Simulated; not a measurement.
```
Stretching the Tc chain started as a zigzag
1.0
     9.00000    0.00000    0.00000
     0.00000    7.50000    0.00000
     0.00000    0.00000    4.33850
Tc
2
Direct
  0.45522 0.50000 0.00000
  0.54478 0.50000 0.50000
# method: DFT PBE, plane waves, PAW; relaxation at a fixed period (and 3 further levels or steps)
# program: unnamed code
# settings of one run: stretch 1.3, cutoff 500 eV, 1×1×19 k-mesh, Fermi-Dirac occupations, smearing width 0.05 eV, collinear spin, starting moments 2 2 μB
# cost: 20 runs, 14 min in all on 4 threads of Intel Xeon 6975P-C (Granite Rapids), shared host (the runs of this entry)
# notes: In doubt: warnings of the run leave room for a lower electronic state (in some of the runs), so energies may not be the lowest and differences between runs may mislead. The run is spin-polarised, with a total moment of 2.44 μB a cell (absolute 2.44). Values taken over the cell’s volume include its vacuum. No search over magnetic orders was made; another may lie lower.
# relaxed cell length: 3.337 Å
# conductance at period × 0.88: 2.50 G₀
# conductance at period × 1.0: 3.00 G₀
# conductance at period × 1.13: 3.00 G₀
# conductance at period × 1.3: 3.51 G₀
# absolute moment at period × 0.88: 2.01 μB
# absolute moment at period × 1.0: 0 μB
# absolute moment at period × 1.3: 2.44 μB
```

[Logs are printed without paths, hosts, clocks, repeated set-up lines and the standing remarks that a program may print on its own settings, such as how far it seeks lower states.]

[Hosts, paths, dates, database ids (printed as entryN), source tags and the programs' standing remarks are cut or masked in the printed files.]
